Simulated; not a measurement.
# Simulated STM of Rh(100)-c(2x2)-S, hollow site, part 2 of 4

What would an STM show on Rh(100)-c(2x2)-S, hollow site at several biases?

Plane-wave DFT, PBEsol, built-in PAW (the session's first sound run).

So far, work function, upper face (eV): step 2 (relaxing the slab) 5.03.

## Step 3: Band densities for the images

This step: plane-wave DFT, PBEsol, built-in PAW; Tersoff-Hamann images.

In the Tersoff-Hamann model the current follows the density of the states between the Fermi level and the bias, at the tip's place. That density is a faint tail, so the mesh is dense, empty bands are added and converged tightly, and narrow windows give the spectrum.

input.yaml

```yaml
crystal:
  lattice:
    - [3.8, 0.0, 0.0]
    - [0.0, 3.8, 0.0]
    - [0.0, 0.0, 24.3537641912]
  atoms:
    - { symbol: Rh, position: [0.0, 0.5, 0.3490220211] }
    - { symbol: Rh, position: [0.5, 0.0, 0.3490220211] }
    - { symbol: Rh, position: [0.0, 0.0, 0.4270387082] }
    - { symbol: Rh, position: [0.5, 0.5, 0.4270387082] }
    - { symbol: Rh, position: [0.0, 0.5, 0.5036475758] }
    - { symbol: Rh, position: [0.5, 0.0, 0.5022511224] }
    - { symbol: Rh, position: [0.0, 0.0, 0.5827166463] }
    - { symbol: Rh, position: [0.5, 0.5, 0.5827166463] }
    - { symbol: S, position: [0.5, 0.0, 0.6358110101] }
kpoints:
  mp_grid: { grid: [16, 16, 1] }
hamiltonian:
  xc: pbesol
scf:
  occupations: { method: fermi_dirac, width: 0.05 }
  convergence: { dr2_threshold: 1.0e-09 }
  n_extra_bands: 20
efield:
  axis: 3
  dipole_correction: true
  ramp_position: 0.97
  ramp_width: 0.06
output:
  band_densities:
    - { e_range: [-0.2, 0] }
    - { e_range: [-0.7, 0] }
    - { e_range: [-1.5, 0] }
    - { e_range: [0, 0.2] }
    - { e_range: [0, 0.7] }
    - { e_range: [0, 1.5] }
    - { e_range: [-2.0, -1.8] }
    - { e_range: [-1.8, -1.6] }
    - { e_range: [-1.6, -1.4] }
    - { e_range: [-1.4, -1.2] }
    - { e_range: [-1.2, -1.0] }
    - { e_range: [-1.0, -0.8] }
    - { e_range: [-0.8, -0.6] }
    - { e_range: [-0.6, -0.4] }
    - { e_range: [-0.4, -0.2] }
    - { e_range: [0.2, 0.4] }
    - { e_range: [0.4, 0.6] }
    - { e_range: [0.6, 0.8] }
    - { e_range: [0.8, 1.0] }
    - { e_range: [1.0, 1.2] }
    - { e_range: [1.2, 1.4] }
    - { e_range: [1.4, 1.6] }
    - { e_range: [1.6, 1.8] }
    - { e_range: [1.8, 2.0] }
  band_residual_tolerance: 0.0001
  dos: { projected: true, e_range: [-5, 4] }
  write_potential: true
  write_density: true
  volumetric_format: npy
```

Run with:

```bash
dft run input.yaml --threads 4 --pin off --max-ram 6144MiB --backend cpu --events-out ev --progress --plain --runs-dir out
```

Numbers of over 12 decimals in the logs are rounded to 6 here.

The program printed:

```text
[...]
Crystal: 9 atoms, lattice volume = 351.668 Å³
Basis set: ecut = 420 eV, 6873 PW (Γ)
Bands: 91, of which v1, the nominal top of the filled ones, is band 71 counted from 1 (70 counted from 0)
Symmetry: 8 space group operations
[...]
k-points: 45 of 256
[...]
SCF iter   1: F=—  HF=-51592.993105 eV  |F-HF|=—  |Δ(HF+E_count)|=         —  Δρ=1.10e-2  dr2=2.55e0  ethr=1.77e-3  p=0.042 e·Å  D=2.15e-2 V/Å  ΔV_dip=-0.52 eV  dr2_dipole=7.94e-1  V_vac-E_F(+/−)=4.35/4.87 eV  ⟨swp⟩=7.7  Hψ=18732  notcnv=0  defer=152
[...]
SCF iter  11: F=-51592.885545 eV  HF=-51592.885545 eV  |F-HF|=2.86e-9  |Δ(HF+E_count)|=   6.77e-9  Δρ=3.18e-7  dr2=6.00e-10  ethr=1.00e-12  p=0.006 e·Å  D=3.25e-3 V/Å  ΔV_dip=-0.08 eV  dr2_dipole=8.89e-11  V_vac-E_F(+/−)=5.00/5.08 eV  ⟨swp⟩=17.7  Hψ=20499  notcnv=0
SCF 1 converged in 11 iterations: F = -51592.885545 eV  dr2 = 6.00e-10
[...]
SCF converged after 11 iterations
Free energy (F): -51592.885545 eV
[...]
Internal energy: -51592.793298 eV  (E = F + TS)
E sigma→0 (E₀):  -51592.839421 eV
Entropy (-TS):   -0.092246 eV (-10.250 meV/atom)
Fermi energy:    4.148792 eV
Dipole field:    D = 0.003260 V/Å  (p = 0.006335 e·Å, saw-weighted, corrected)
Work function:   Φ+ = 4.9977 eV   Φ− = 5.0771 eV
[...]
--- Band table (eV; the first three rows and the last of 45) ---
  k-point 0: bands = [... 67 lower, 4.2248, 4.2669, 4.7048, 4.7048, 4.7410, 4.7530, 5.0635, 5.0676, ... 16 higher]
  k-point 1: bands = [... 67 lower, 4.2076, 4.2392, 4.5554, 4.6873, 4.7129, 4.8131, 4.8857, 4.9979, ... 16 higher]
  k-point 2: bands = [... 67 lower, 4.1000, 4.2229, 4.3645, 4.4633, 4.6204, 4.7200, 4.8099, 4.8434, ... 16 higher]
  k-point 44: bands = [... 67 lower, 3.6162, 3.6257, 4.3335, 4.3335, 4.3979, 4.4339, 4.6191, 4.6191, ... 16 higher]
--- Band densities, each state counted as filled ---
  window                                       electrons  max residual (eV)  cut levels
  e_range: [-0.2, 0]                            1.687500             3.0e-6           0
  e_range: [-0.7, 0]                            8.085938             3.1e-6           0
  e_range: [-1.5, 0]                           18.320312             3.1e-6           0
  e_range: [0, 0.2]                             3.023438             9.9e-6           0
  e_range: [0, 0.7]                             9.531250             4.5e-5           0
  e_range: [0, 1.5]                            13.625000             4.5e-5           0
  e_range: [-2, -1.8]                           2.656250             2.6e-6           0
  e_range: [-1.8, -1.6]                         3.179688             2.8e-6           0
  e_range: [-1.6, -1.4]                         2.984375             2.5e-6           0
  e_range: [-1.4, -1.2]                         2.085938             2.7e-6           0
  e_range: [-1.2, -1]                           2.046875             2.8e-6           0
  e_range: [-1, -0.8]                           2.960938             3.0e-6           0
  e_range: [-0.8, -0.6]                         2.390625             3.1e-6           0
  e_range: [-0.6, -0.4]                         2.757812             3.0e-6           0
  e_range: [-0.4, -0.2]                         2.687500             3.0e-6           0
  e_range: [0.2, 0.4]                           2.468750             1.7e-5           0
  e_range: [0.4, 0.6]                           3.000000             4.5e-5           0
  e_range: [0.6, 0.8]                           1.554688             3.7e-5           0
  e_range: [0.8, 1]                             1.429688             4.5e-5           0
  e_range: [1, 1.2]                             1.156250             3.6e-5           0
  e_range: [1.2, 1.4]                           0.640625             3.3e-5           0
  e_range: [1.4, 1.6]                           0.734375             2.2e-5           0
  e_range: [1.6, 1.8]                           0.781250             3.7e-5           0
  e_range: [1.8, 2]                             0.671875             3.3e-5           0
```

Run time: 65 s. Hardware: 4 threads of Arm Neoverse V2, shared host; peak memory 1.8 GiB; 4.2 min of CPU time.

Reading the cycles: dr2 is the Hartree energy of the density residual (eV), the measure of convergence; HF is the Harris–Foulkes estimate of the energy, which meets the free energy F at convergence.

Numbers from this step:

* energy at zero smearing: -51592.8394 eV
* work function, upper face: 4.998 eV
* work function, lower face: 5.077 eV
* dipole along the normal: 0.006335 e·Å
* decay constant at -0.2 V: 1.181 Å⁻¹
* decay constant at -0.7 V: 1.252 Å⁻¹
* decay constant at -1.5 V: 1.290 Å⁻¹
* decay constant at +0.2 V: 1.224 Å⁻¹
* decay constant at +0.7 V: 1.161 Å⁻¹
* decay constant at +1.5 V: 1.114 Å⁻¹
* step between the vacuum levels: -0.07939 eV

Tip height over the top atom over a1 and a2. Constant current at the density 1.498e-05 e/Å^3, sample bias +0.2 V.

Ten even steps from '0' (2.14 Å) to '9' (3.32 Å):
```
566677889999999999998877666
556677888999999999988877665
556677888999999999988877665
555667788899999999888776655
455566778889999998887766555
444566777888888888877766544
344456677788888888777665444
333455667777888877776655433
223345566677777777666554332
112334455666777766655443321
111233445566666666554433211
001123344555666655544332110
000122344555555555544322100
000122344555555555544322100
001123344555666655544332110
111233445566666666554433211
112334455666777766655443321
223345566677777777666554332
333455667777888877776655433
344456677788888888777665444
444566777888888888877766544
455566778889999998887766555
555667788899999999888776655
556677888999999999988877665
556677888999999999988877665
566677889999999999998877666
566677889999999999998877666
```
Columns: a1 from 0 to 0.963; rows upwards: a2 from 0 to 0.963.

Tip height over the top atom over a1 and a2. Constant current at the density 1.125e-07 e/Å^3, sample bias +0.2 V.

Ten even steps from '_' (4.84 Å) to '@' (5.13 Å):
```
==++++++****####%%%%@@@@@@@@@@@@@@@@%%%%####****++++++
====++++++**####%%%%@@@@@@@@@@@@@@@@%%%%####**++++++==
======++++****####%%%%@@@@@@@@@@@@%%%%####****++++====
========++++**####%%%%%%@@@@@@@@%%%%%%####**++++======
----======++****####%%%%%%%%%%%%%%%%####****++======--
--------====++****######%%%%%%%%######****++====------
::::::----====++******############******++====----::::
::::::::----====++++******####******++++====----::::::
......::::----====++++************++++====----::::....
____....::::----====++++++++++++++++====----::::....__
______....::::----====++++++++++++====----::::....____
________....::----======++++++++======----::....______
________....::::----================----::::....______
________....::::----================----::::....______
________....::----======++++++++======----::....______
______....::::----====++++++++++++====----::::....____
____....::::----====++++++++++++++++====----::::....__
......::::----====++++************++++====----::::....
::::::::----====++++******####******++++====----::::::
::::::----====++******############******++====----::::
--------====++****######%%%%%%%%######****++====------
----======++****####%%%%%%%%%%%%%%%%####****++======--
========++++**####%%%%%%@@@@@@@@%%%%%%####**++++======
======++++****####%%%%@@@@@@@@@@@@%%%%####****++++====
====++++++**####%%%%@@@@@@@@@@@@@@@@%%%%####**++++++==
==++++++****####%%%%@@@@@@@@@@@@@@@@%%%%####****++++++
==++++++****####%%%%@@@@@@@@@@@@@@@@%%%%####****++++++
```
Columns: a1 from 0 to 0.963; rows upwards: a2 from 0 to 0.963.

Tip height over the top atom over a1 and a2. Constant current at the density 1.338e-06 e/Å^3, sample bias +1.5 V.

Ten even steps from '_' (4.91 Å) to '@' (5.08 Å):
```
++++++++****####%%%%@@@@@@@@@@@@@@@@%%%%####****++++++
====++++++****##%%%%@@@@@@@@@@@@@@@@%%%%##****++++++==
======++++****####%%%%@@@@@@@@@@@@%%%%####****++++====
========++++****####%%%%%%@@@@%%%%%%####****++++======
------====++++****####%%%%%%%%%%%%####****++++====----
--------====++++****######%%%%######****++++====------
::::::----====++++****############****++++====----::::
....::::----====++++****************++++====----::::..
......::::----====++++************++++====----::::....
____......::----====++++++++++++++++====----::......__
______....::::----====++++++++++++====----::::....____
________....::----======++++++++======----::....______
________....::::----====++++++++====----::::....______
________....::::----====++++++++====----::::....______
________....::----======++++++++======----::....______
______....::::----====++++++++++++====----::::....____
____......::----====++++++++++++++++====----::......__
......::::----====++++************++++====----::::....
....::::----====++++****************++++====----::::..
::::::----====++++****############****++++====----::::
--------====++++****######%%%%######****++++====------
------====++++****####%%%%%%%%%%%%####****++++====----
========++++****####%%%%%%@@@@%%%%%%####****++++======
======++++****####%%%%@@@@@@@@@@@@%%%%####****++++====
====++++++****##%%%%@@@@@@@@@@@@@@@@%%%%##****++++++==
++++++++****####%%%%@@@@@@@@@@@@@@@@%%%%####****++++++
++++++++****####%%%%@@@@@@@@@@@@@@@@%%%%####****++++++
```
Columns: a1 from 0 to 0.963; rows upwards: a2 from 0 to 0.963.

Tip height over the top atom over a1 and a2. Constant current at the density 4.267e-08 e/Å^3, sample bias -0.2 V.

Ten even steps from '_' (4.91 Å) to '@' (5.08 Å):
```
++++++++****####%%%%@@@@@@@@@@@@@@@@%%%%####****++++++
==++++++****####%%%%@@@@@@@@@@@@@@@@%%%%####****++++++
======++++****####%%%%@@@@@@@@@@@@%%%%####****++++====
========++++****####%%%%%%@@@@%%%%%%####****++++======
----======++++****####%%%%%%%%%%%%####****++++======--
--------====++++****######%%%%######****++++====------
::::::----====++++****############****++++====----::::
..::::::----====++++****************++++====----::::::
......::::----====++++************++++====----::::....
____....::::----====++++++****++++++====----::::....__
______....::::----====++++++++++++====----::::....____
________....::----======++++++++======----::....______
________....::::--======++++++++======--::::....______
________....::::--======++++++++======--::::....______
________....::----======++++++++======----::....______
______....::::----====++++++++++++====----::::....____
____....::::----====++++++****++++++====----::::....__
......::::----====++++************++++====----::::....
..::::::----====++++****************++++====----::::::
::::::----====++++****############****++++====----::::
--------====++++****######%%%%######****++++====------
----======++++****####%%%%%%%%%%%%####****++++======--
========++++****####%%%%%%@@@@%%%%%%####****++++======
======++++****####%%%%@@@@@@@@@@@@%%%%####****++++====
==++++++****####%%%%@@@@@@@@@@@@@@@@%%%%####****++++++
++++++++****####%%%%@@@@@@@@@@@@@@@@%%%%####****++++++
++++++++****####%%%%@@@@@@@@@@@@@@@@%%%%####****++++++
```
Columns: a1 from 0 to 0.963; rows upwards: a2 from 0 to 0.963.

Density over a1 and a2. Constant height 5 Å over the top atom, sample bias +0.2 V.

Ten even steps from '_' (0.78 × 1e-7 e/Å³) to '@' (1.57 × 1e-7 e/Å³):
```
----======++****##%%%%@@@@@@@@@@@@%%%%##****++======--
------====++++**##%%%%@@@@@@@@@@@@%%%%##**++++====----
--------==++++**####%%%%@@@@@@@@%%%%####**++++==------
::------====++++**####%%%%%%%%%%%%####**++++====------
::::::----====++****######%%%%######****++====----::::
::::::::----====++******########******++====----::::::
......::::----====++++************++++====----::::....
........::::----====++++++++++++++++====----::::......
____......::::----======++++++++======----::::......__
______......::::----================----::::......____
________......::::------========------::::......______
__________....::::::----------------::::::....________
__________......::::----------------::::......________
__________......::::----------------::::......________
__________....::::::----------------::::::....________
________......::::------========------::::......______
______......::::----================----::::......____
____......::::----======++++++++======----::::......__
........::::----====++++++++++++++++====----::::......
......::::----====++++************++++====----::::....
::::::::----====++******########******++====----::::::
::::::----====++****######%%%%######****++====----::::
::------====++++**####%%%%%%%%%%%%####**++++====------
--------==++++**####%%%%@@@@@@@@%%%%####**++++==------
------====++++**##%%%%@@@@@@@@@@@@%%%%##**++++====----
----======++****##%%%%@@@@@@@@@@@@%%%%##****++======--
----======++****##%%%%@@@@@@@@@@@@%%%%##****++======--
```
Columns: a1 from 0 to 0.963; rows upwards: a2 from 0 to 0.963.

(Continued in part 3 of 4.)

[Logs are printed without paths, hosts, clocks, repeated set-up lines and the standing remarks that a program may print on its own settings, such as how far it seeks lower states.]

[Hosts, paths, dates, database ids (printed as entryN), source tags and the programs' standing remarks are cut or masked in the printed files.]
